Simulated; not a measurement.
## Charge state −1 of Si_Ga in GaN (F-43m)

One charge state (−1) of a substitutional impurity in GaN (F-43m), run in a cell of 54 host atoms with 1 Ga taken out and 1 Si put in.

Program: an electronic-structure code. Level of theory: plane-wave PAW DFT, r2SCAN and HSE06; relaxation and single points of a defect supercell at fixed charge in a uniform background. Results are calculated unless marked as measured.

### Step 1. The starting structure

The cell holds 54 atoms: 26 Ga, 27 N and 1 Si. Cell: a = 9.542 Å, b = 9.542 Å, c = 9.542 Å, α = 60.0°, β = 60.0°, γ = 60.0°. It derives from GaN (space group F-43m). Nearest the centre at fractional (0.333, 0.667, 0.667): Si35 at 0.00 Å, N36 at 1.95 Å, N34 at 1.95 Å, N30 at 1.95 Å, N18 at 1.95 Å, Ga5 at 3.18 Å, Ga13 at 3.18 Å, Ga17 at 3.18 Å. The cell carries charge −1.

Coordinates:

```xyz
54
Lattice="0.0000 6.7473 6.7473 6.7473 0.0000 6.7473 6.7473 6.7473 0.0000" Properties=species:S:1:pos:R:3 pbc="T T T"
Ga    0.0000    0.0000    0.0000
N     1.1245    1.1245    1.1245
Ga    2.2491    2.2491    0.0000
N     3.3736    3.3736    1.1245
Ga    4.4982    4.4982    0.0000
N     5.6227    5.6227    1.1245
Ga    2.2491    0.0000    2.2491
N     3.3736    1.1245    3.3736
Ga    4.4981    2.2491    2.2491
N     5.6228    3.3736    3.3736
Ga    6.7473    4.4982    2.2491
N     7.8719    5.6227    3.3736
Ga    4.4982    0.0000    4.4982
N     5.6227    1.1245    5.6227
Ga    6.7473    2.2491    4.4982
N     7.8719    3.3736    5.6227
Ga    8.9964    4.4982    4.4982
N    10.1209    5.6227    5.6227
Ga    0.0000    2.2491    2.2491
N     1.1245    3.3736    3.3736
Ga    2.2491    4.4981    2.2491
N     3.3736    5.6228    3.3736
Ga    4.4982    6.7473    2.2491
N     5.6227    7.8719    3.3736
Ga    2.2491    2.2491    4.4981
N     3.3736    3.3736    5.6228
Ga    4.4981    4.4981    4.4981
N     5.6228    5.6228    5.6228
Ga    6.7473    6.7473    4.4981
N     7.8719    7.8719    5.6228
Ga    4.4982    2.2491    6.7473
N     5.6227    3.3736    7.8719
Ga    6.7473    4.4981    6.7473
N     7.8719    5.6228    7.8719
Si    8.9964    6.7473    6.7473
N    10.1209    7.8719    7.8719
Ga    0.0000    4.4982    4.4982
N     1.1245    5.6227    5.6227
Ga    2.2491    6.7473    4.4982
N     3.3736    7.8719    5.6227
Ga    4.4982    8.9964    4.4982
N     5.6227   10.1209    5.6227
Ga    2.2491    4.4982    6.7473
N     3.3736    5.6227    7.8719
Ga    4.4981    6.7473    6.7473
N     5.6228    7.8719    7.8719
Ga    6.7473    8.9964    6.7473
N     7.8719   10.1209    7.8719
Ga    4.4982    4.4982    8.9964
N     5.6227    5.6227   10.1209
Ga    6.7473    6.7473    8.9964
N     7.8719    7.8719   10.1209
Ga    8.9964    8.9964    8.9964
N    10.1209   10.1209   10.1209
```

Known beforehand: the electronic dielectric constant, 6.00, and the static one, 10.56, computed on the host (DFPT, PBEsol).

The cell's shortest repeat is 9.5 Å.

### Step 2. Relaxation, r2SCAN

Each atom starts 0.05 Å or so off its site in a random direction: a symmetric start keeps its symmetry, and would miss off-centre moves and Jahn–Teller distortions. Forces are taken on a 2×2×2 shifted mesh. The cell holds 1 electron more than the neutral one, with a uniform background that keeps it neutral on the whole.

qm1.relax/input.yaml

```yaml
crystal:
  lattice:
    - [0.0, 2.24909695, 2.24909695]
    - [2.24909695, 0.0, 2.24909695]
    - [2.24909695, 2.24909695, 0.0]
  atoms:
    - { symbol: Ga, position: [0.0, 0.0, 0.0] }
    - { symbol: "N", position: [0.25, 0.25, 0.25] }
  supercell: [3, 3, 3]
  defects: [{ substitution: { at: 34, symbol: Si } }]
total_charge: -1
basis:
  ecutwfc: 500
  xc_grid: 2
hamiltonian:
  xc: r2scan
  pseudopotentials: { kind: paw, paw: { folder: soft_1 } }
kpoints:
  mp_grid: { grid: [2, 2, 2], shift: [0.5, 0.5, 0.5] }
scf:
  occupations: { method: fixed }
  max_iter: 60
output:
  forces: true
  charged_corrections:
    epsilon: 6.0
    static_epsilon: 10.56
    defect_position: [0.333333, 0.666667, 0.666667]
relax:
  f_tol: 0.02
  max_steps: 60
  random_displacement: { amplitude: 0.05, seed: 5161 }
checkpoint:
  write: "../qm1.relax.run"
  compress: false
  write_wavefunctions: true
  write_every: 100000
```

Launch:

```
dft run input.yaml --threads 32 --pin off --max-ram 84787MiB --backend cuda --events-out ev --progress --plain --runs-dir out --max-vram 78GiB
```

Numbers of over 12 decimals in the logs are rounded to 6 here.

The program printed:

```text
[... repeated set-up lines and file paths are left out, and long positions are rounded to six places ...]
Engine: dft, aarch64-unknown-linux-gnu
Pseudopotentials: kind: paw
Pseudopotential: Ga, paw, valence charge 13, recommended cutoff 500 eV (meta_gga), soft_1/Ga.paw
Pseudopotential: N, paw, valence charge 5, recommended cutoff 500 eV (meta_gga), soft_1/N.paw
Pseudopotential: Si, paw, valence charge 4, recommended cutoff 500 eV (meta_gga), soft_1/Si.paw
Functional definition: r2SCAN
  parameter k0 = 0.174
  parameter k1 = 0.065
  parameter a1 = 4.9479
  exchange = r2scan_x(k0 = k0, k1 = k1, a1 = a1)
  correlation = r2scan_c
[...]
Crystal: 54 atoms, lattice volume = 614.353 Å³
Basis set: ecut = 500 eV, 15593 PW (Γ), exchange–correlation on 144×144×144 points (8 copies of the dense FFT grid, shifted against one another)
Bands: 293, of which v1, the nominal top of the filled ones, is band 239 counted from 1 (238 counted from 0)
Symmetry: 1 space group operations
k-points: 4 of 8 (time reversal used)
Non-local potential: Ga, projectors of the file, l = 0: 2, l = 1: 2, l = 2: 3, l = 3: 1
Non-local potential: N, projectors of the file, l = 0: 2, l = 1: 2, l = 2: 1
Non-local potential: Si, projectors of the file, l = 0: 2, l = 1: 2, l = 2: 1
PAW form: soft (Blöchl's): semilocal exchange-correlation on the pseudo side does not see the compensation charge
PAW frozen core: Ga, regenerated for the run's functional (the file was generated under x = pbe(κ = 0.804, μ = 0.219515), c = pbe(β = 0.066725))
PAW frozen core: N, regenerated for the run's functional (the file was generated under x = pbe(κ = 0.804, μ = 0.219515), c = pbe(β = 0.066725))
PAW frozen core: Si, regenerated for the run's functional (the file was generated under x = pbe(κ = 0.804, μ = 0.219515), c = pbe(β = 0.066725))
PAW one-centre angular grid: Ga, 590 points (default); XC on 160 Gauss nodes
PAW one-centre angular grid: N, 302 points (default); XC on 160 Gauss nodes
PAW one-centre angular grid: Si, 302 points (default); XC on 160 Gauss nodes
Initial density: superposition of atomic densities (chi_scale 0.1, normalization cell, long waves kept (reshape's long-wave potential 0.11 eV rms))
Initial wavefunctions: pseudopotential atomic-orbital guess
[...]
Functional: x = r2scan, c = r2scan; τ floored in thin density (d = 2e-4 eV/Å³)
SCF iter   1: F=—  HF=-109607.359961 eV  |Δ(HF+E_count)|=         —  Δρ=1.10e-1  dr2=6.73e1  dr2_τ=7.90e0  Hψ=3108
preconditioner: auto → Resta (q_TF=auto, 2.617 Å⁻¹)  ε∞=4.5  [insulator: Δε(μ)=0.580 eV  Ē_g=17.619 eV  n_scr=168 (ndim 8)  ℏωp=32.8 eV  f_vac=0.000  ε∞_Penn≈4.5]
SCF iter   2: F=—  HF=-109593.946416 eV  |Δ(HF+E_count)|=    1.34e1  Δρ=4.89e-2  dr2=8.57e0  dr2_τ=1.03e0  Hψ=2262
[...]
SCF iter   9: F=-109595.058631 eV  HF=-109595.058631 eV  |Δ(HF+E_count)|=   7.10e-6  Δρ=1.60e-5  dr2=1.21e-6  dr2_τ=8.54e-8  Hψ=3266
SCF 1 converged in 9 iterations: F = -109595.058631 eV  dr2 = 1.21e-6
  greatest PAW one-centre occupation: 0.994 electrons in one spin orbital (limit 2), on the Ga atom at site 2 (counted from 0), in its partial waves of l = 2
relax step   1: F+E_penalty+E_count = -109595.05863142 eV  Δ(F+E_penalty+E_count) = +0.000e0 eV  max|allowed force component| = 2.238e0 eV/Å  Δτ_max = 0.0000 Å  (9 SCF iters, dr2 threshold 1.00e-5 eV, accepted)
[... the SCF cycles and remarks between the steps are left out from here to the last step ...]
relax step   2: F+E_penalty+E_count = -109596.61036751 eV  Δ(F+E_penalty+E_count) = -1.552e0 eV  max|allowed force component| = 1.676e0 eV/Å  Δτ_max = 0.0837 Å  (6 SCF iters, dr2 threshold 1.00e-4 eV, accepted)
relax step   3: F+E_penalty+E_count = -109597.45135665 eV  Δ(F+E_penalty+E_count) = -8.410e-1 eV  max|allowed force component| = 1.492e-1 eV/Å  Δτ_max = 0.1261 Å  (6 SCF iters, dr2 threshold 1.00e-4 eV, accepted)
relax step   4: F+E_penalty+E_count = -109597.46273401 eV  Δ(F+E_penalty+E_count) = -1.138e-2 eV  max|allowed force component| = 3.457e-2 eV/Å  Δτ_max = 0.0123 Å  (6 SCF iters, dr2 threshold 1.39e-6 eV, accepted)
relax step   5: F+E_penalty+E_count = -109597.46322280 eV  Δ(F+E_penalty+E_count) = -4.888e-4 eV  max|allowed force component| = 2.630e-2 eV/Å  Δτ_max = 0.0026 Å  (6 SCF iters, accepted)
[...]
SCF iter   1: F=—  HF=-109597.461343 eV  |Δ(HF+E_count)|=         —  Δρ=7.74e-5  dr2=1.80e-5  dr2_τ=6.44e-5  Hψ=2638
[...]
SCF iter   4: F=-109597.463267 eV  HF=-109597.463267 eV  |Δ(HF+E_count)|=   7.74e-9  Δρ=3.22e-6  dr2=4.54e-8  dr2_τ=5.76e-9  Hψ=4134
SCF 6 converged in 4 iterations: F = -109597.463267 eV  dr2 = 4.54e-8
[...]
relax step   6: F+E_penalty+E_count = -109597.46326743 eV  Δ(F+E_penalty+E_count) = -4.463e-5 eV  max|allowed force component| = 3.391e-3 eV/Å  Δτ_max = 0.0009 Å  (4 SCF iters, accepted)
[...]
NSCF: frozen V_eff on 4 k-points
the band table was solved once a step of the walk had ended and its energy, with any forces and stress, was formed, with the checks that follow a solve (5238 applications of the Hamiltonian). They found nothing against the state; [...]
[...]
iter 1 solved again at ethr=9.37e-12 eV; its pass at ethr=3.10e-3 eV (dr2=4.48e-8 eV) is discarded
SCF iter   1: F=—  HF=-109597.463267 eV  |Δ(HF+E_count)|=         —  Δρ=3.22e-6  dr2=4.54e-8  dr2_τ=5.76e-9  Hψ=4208
[...]
SCF iter   2: F=-109597.463267 eV  HF=-109597.463267 eV  |Δ(HF+E_count)|=   9.08e-9  Δρ=1.88e-6  dr2=1.65e-8  dr2_τ=6.27e-10  Hψ=3100
SCF 7 converged in 2 iterations: F = -109597.463267 eV  dr2 = 1.65e-8
[...]
NSCF: frozen V_eff on 4 k-points
the band table was solved once a step of the walk had ended and its energy, with any forces and stress, was formed, with the checks that follow a solve (3901 applications of the Hamiltonian). They found nothing against the state; [...]
SCF converged after 2 iterations
Free energy (F): -109597.463267 eV
Harris-Foulkes:  -109597.463267 eV  (|F-HF|=4.28e-9)
Internal energy: -109597.463267 eV  (E = F + TS)
E sigma→0 (E₀):  -109597.463267 eV
Fermi energy:    13.127446 eV
--- Per-component energies (eV) ---
  E_band       = -391.893031
  E_kinetic    = 6446.779637
  E_local      = -37508.988177  (includes V_loc(G=0)·N_el)
  E_nonlocal   = -1326.581516
  E_hartree    = 23672.135646
  E_xc         = -3138.952488
  E_vxc        = -3797.546284  (∫ρ·V_xc dr)
  E_paw        = -56313.841306  (= ΣΔE_a)
  E_vpaw       = -11757.226645  (= ΣTr[D̂ρ^β])
  E_aug_tail   = 0.000495  (compensation charges beyond the density's cutoff)
  E_vtau       = 207.399086  (kinetic-family band-sum trace: ∫τ·v_τ [+ j·A + Jᵃ·Aᵃ] dr)
  E_ewald      = -41410.161176
  E_core_change = -17.854382  (= ΣΔE_core)
  E_smearing   = -0.000000  (= −TS)
  E_closure    = -0.000000  (closes the sum)
  E_deformation_potential = -18.004581  (in the stress; not in F)
  Σ components = -109597.463267   (vs F -109597.463267, Δ=0.00e0)
--- Forces (eV/Å), atoms counted from 1 ---
  atom   1  Ga     0.00007225     0.00045067     0.00018432
  atom   2  N     -0.00015645     0.00015742     0.00004217
  [... 2 atoms left out ...]
  atom   5  Ga     0.00126683    -0.00131193    -0.00028475
  [... 1 atom left out ...]
  [... 48 more lines of this table ...]
  max |Σ_I F_I| component: 7.93e-3 eV/Å
--- Charged-cell corrections in eV (Makov–Payne, q = -1.000 e, ε = 10.560) ---
  F (periodic)     = -109597.463267  (uncorrected; the corrections below are reported, never added to it)
  E_corr1          = +0.231646  (monopole, q²α_M/2εL)
  F Makov-Payne    = -109597.231621  (F + E_corr1; no measured alignment; for a localised charge, not one spread in a band: unchecked)
  no potential alignment in this run, which stands beside a crystal: run the host's input off dft write-host-input, and read the two finished runs by dft place-levels (neither reads a slab, a wire or a sheet, whose cell leaves a vacuum)
--- Band table (eV) ---
  k-point 0: bands = ["-7.5976", "-7.0364", "-6.7459", "-6.6112", "-6.6111", "-6.5442", "-6.5012", "-6.5012", "-6.4710", "-6.4691", [... rest cut ...]
  k-point 1: bands = ["-7.5278", "-7.0166", "-6.8548", "-6.7291", "-6.6868", "-6.5654", "-6.4935", "-6.4430", "-6.4171", "-6.3975", [... rest cut ...]
--- Relaxed structure (6 steps of the walk, 6 accepted, 0 SCFs on fresh bases) ---
  F+E_penalty+E_count = -109597.46326743 eV   max|allowed force component| = 3.391e-3 eV/Å
  atoms:
    - { symbol: Ga, position: [-0.000896, 0.000964, -6.664560911236628e-5] }
    - { symbol: N, position: [0.082386, 0.084146, 0.083109] }
    [... 2 atoms left out ...]
    - { symbol: Ga, position: [0.000913, 0.001068, 0.665303] }
    [... 1 atom left out ...]
  [... 48 more lines of this table ...]
```

The job ended after 8.3 s (1 × NVIDIA GB200 with 32 threads of Arm Neoverse V2, shared host; peak memory 2.3 GiB).

The steps of the relaxation:

| step | energy less that of the first step (eV) | largest force component (eV/Å) |
| --- | --- | --- |
| 1 | 0.0000 | 2.2381 |
| 2 | -1.5517 | 1.6760 |
| 3 | -2.3927 | 0.1492 |
| 4 | -2.4041 | 0.0346 |
| 5 | -2.4046 | 0.0263 |
| 6 | -2.4046 | 0.0034 |

The atoms that moved most (Å, from the sites as typed, ahead of the random displacement, the mean shift of all atoms taken out):

| atom | dx | dy | dz | length |
| --- | --- | --- | --- | --- |
| N34 | 0.096 | 0.096 | -0.096 | 0.167 |
| N30 | 0.096 | -0.096 | 0.096 | 0.166 |
| N18 | -0.096 | 0.096 | 0.096 | 0.166 |
| N36 | -0.096 | -0.096 | -0.096 | 0.166 |
| Ga53 | -0.014 | -0.004 | -0.004 | 0.015 |
| Ga23 | -0.004 | -0.013 | -0.004 | 0.015 |
| Ga31 | -0.004 | -0.004 | -0.013 | 0.015 |
| Ga17 | -0.013 | 0.003 | 0.003 | 0.014 |

The largest force component ends at 0.0034 eV/Å, within the tolerance of 0.02 eV/Å. The energy fell by 2.40 eV, counted from the randomly displaced start.

Neighbours of Si35 at the end:

| atom | distance (Å) |
| --- | --- |
| N34 | 1.781 |
| N30 | 1.781 |
| N18 | 1.781 |
| N36 | 1.783 |
| Ga17 | 3.175 |
| Ga29 | 3.175 |
| Ga13 | 3.175 |
| Ga5 | 3.175 |
| Ga25 | 3.176 |
| Ga33 | 3.176 |
| Ga47 | 3.176 |
| Ga53 | 3.176 |
| Ga23 | 3.176 |
| Ga21 | 3.176 |
| Ga51 | 3.176 |
| Ga31 | 3.176 |

[end of part 1 of 2]

[Logs are printed without paths, hosts, clocks, repeated set-up lines and the standing remarks that a program may print on its own settings, such as how far it seeks lower states.]

[Hosts, paths, dates, database ids (printed as entryN), source tags and the programs' standing remarks are cut or masked in the printed files.]

[A defect's name tells the site on which it was built; relaxed atoms can leave that site.]

[For some hosts the program warned that the k-mesh of the response run may be too coarse for force constants and the static dielectric constant; such warnings are not shown here.]
